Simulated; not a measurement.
## Rutile SnO2, size series (72 atoms): a reference run and its variants

The cell holds 72 atoms: 24 Sn and 48 O. Its edges and angles: a = 9.474 Å, b = 9.474 Å, c = 9.558 Å, α = 90.0°, β = 90.0°, γ = 90.0°. It derives from SnO2 (rutile), repeated 2×2×3. Rutile SnO2 (cell 4.737, 4.737, 3.186, 90, 90, 90), 2 x 2 x 3 conventional cells; ideal positions.

Geometry: as built.

Reference run: Kohn-Sham DFT, PBE, PAW (set soft_2), plane waves, cutoff 420 eV, Γ point, fixed occupations.

* r.m.s. force component: 0.1184 eV/Å
* pressure: 10.89 GPa
* gap (highest filled to lowest empty level): 1.273 eV
* SCF cycles: 6
* time: 22 s on 4 threads of Arm Neoverse N1, shared host

**Question.** The same geometry is run again with each of these changes. How far do the results move, and how long does each run take?
- k-mesh 2×2×2
- functional RPBE
- functional PBEsol
- accuracy low
- support functions medium
- r2SCAN+rVV10 (500 eV)
- accuracy = "high" and basis.xc_grid = 2

Each row is set against the plane-wave reference (Kohn-Sham DFT, PBE, PAW (set soft_2), plane waves; r.m.s. force component 0.118 eV/Å). Energies are set beside the reference only for runs with its functional, potentials and electron count. Times are for 4 threads of Arm Neoverse N1, shared host. The reference's time includes ELF and grids, which some other runs skip.

| run | Δ force, r.m.s. (meV/Å) | share of r.m.s. force (%) | Δ energy (meV/atom) | Δ pressure (GPa) | Δ gap (eV) | cycles | time | host memory (GiB) |
| --- | --- | --- | --- | --- | --- | --- | --- | --- |
| reference | - | - | - | - | - | 6 | 22 s | 1.2 |
| k-mesh 2×2×2 | 4.42 | 3.73 | -15.4 | 0.282 | 0.0133 | 6 | 2.5 min | 6.1 |
| functional RPBE | 14.8 | 12.5 | - | 4.30 | 0.0926 | 7 | 19 s | 1.2 |
| functional PBEsol | 30.6 | 25.9 | - | -6.40 | -0.101 | 7 | 19 s | 1.2 |
| accuracy low | 0 | 2.0e-4 | 0 | 0 | 0 | 6 | 19 s | 1.2 |
| support functions medium | 1.26 | 1.07 | -6.86 | -0.0424 | 0.0016 | 11 | 3.1 min | 2.5 |
| r2SCAN+rVV10 (500 eV) | 9.29 | 7.84 | - | -9.12 | 0.652 | 8 | 65 s | 3.1 |
| accuracy = "high" and basis.xc_grid = 2 | 0.001 | 5.0e-4 | 0 | 1.0e-4 | 0 | 8 | 23 s | 1.2 |

Accuracy low and accuracy = "high" and basis.xc_grid = 2 had no effect here: forces stay within 0.002 meV/Å and the energy within 0.002 meV/atom. Among the changes of functional, dispersion, potentials or spin set against this reference, functional PBEsol moves the forces most, by 31 meV/Å r.m.s. (26 %). Among numerical settings that move the forces the force difference runs from 1.3 meV/Å (support functions medium) to 4.4 meV/Å (k-mesh 2×2×2). The tighter setting k-mesh 2×2×2 moves forces by 3.7 %, so the reference isn't converged in that respect. At 72 atoms the run with support functions medium takes roughly 8.6 times the time of plane waves (whose run also made extra analyses, so the like-for-like ratio is larger), in 11 SCF cycles against 6. In energy the support functions at preset levels lie below plane waves at 420 eV. Their grid holds more waves than that cutoff, so part of the difference is likely the reference's own basis error. 

[Hosts, paths, dates, database ids (printed as entryN), source tags and the programs' standing remarks are cut or masked in the printed files.]
